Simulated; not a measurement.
Records of electronic-structure calculations. Some values are withheld and marked by numbers in brackets.

**Stack of 1T-CrSe2 under Hf2CF2 MXene, upper layer turned by 180° in a perpendicular field**

The cell holds 8 atoms: 2 Se, 1 Cr, 2 F, 2 Hf and 1 C. Cell: a = 3.308 Å, b = 3.308 Å, c = 29.030 Å, α = 90.0°, β = 90.0°, γ = 120.0°. Regions: layer 1: 1T-CrSe2, 3 atoms (2 Se and 1 Cr); layer 2: Hf2CF2 MXene, 5 atoms (2 F, 2 Hf and 1 C). Vacuum lies along c.

```xyz
8
Lattice="3.3085 0.0000 0.0000 -1.6542 2.8652 0.0000 0.0000 0.0000 29.0302" Properties=species:S:1:pos:R:3
Se    1.6542    0.9551    9.0000
Cr    0.0000    0.0000   10.6527
Se    0.0000    1.9102   12.2923
F     0.0000    0.0000   15.0469
Hf    1.6542    0.9551   16.3032
C     0.0000    1.9102   17.5044
Hf    0.0000    0.0000   18.6941
F     1.6542    0.9551   20.0302
```

```
method                                        : plane-wave DFT, PBE+U-D3(BJ), built-in PAW (and 2 further levels or steps)
program                                       : unnamed code
settings of one run                           : cutoff 420 eV, 18×18×1 k-mesh, Fermi-Dirac occupations, smearing width 0.02585 eV, collinear spin, 2 layers, stack of 1T-CrSe2 under Hf2CF2 MXene, upper layer turned by 180°, PAW set soft 2, Hubbard terms Cr d U_eff 4 eV, starting moments -0.26 3.09 -0.26 -0 0 -0 0 0 μB
cost                                          : 10 runs, 27 min in all on 4 threads of Intel Xeon Platinum 8488C (Sapphire Rapids), shared host (the runs of this entry)
notes                                         : The program’s warnings: dispersion switch in reach, filled band counts differ across k points and stability check not made. There is no gap over 0.03 eV, with or without the field. Spin-orbit coupling is left out, which matters for the bands of elements this heavy. The MXene’s terminations sit over the metal atoms of its far layer; the site over carbon or nitrogen, which some compounds prefer, was not run.
gap without field                             : none
work function, upper face                     : 3.60 eV
step between the vacuum levels                : [1]
equivalent conductor thickness, atoms held    : 12.2 Å
equivalent conductor thickness, atoms relaxed : 12.6 Å
```

Fill in the bracketed values.

[1] step between the vacuum levels (1T-CrSe2 under Hf2CF2 MXene, AA'): -2.10 eV. The two faces differ: the vacuum level above lies 2.10 eV lower than the one below.

[Logs are printed without paths, hosts, clocks, repeated set-up lines and the standing remarks that a program may print on its own settings, such as how far it seeks lower states.]

[Hosts, paths, dates, database ids (printed as entryN), source tags and the programs' standing remarks are cut or masked in the printed files.]

[Maps of the electrostatic potential energy from the program leave out the sawtooth potential of an applied field or a dipole correction, so their vacuum need not be flat; planar profiles and work functions include it.]
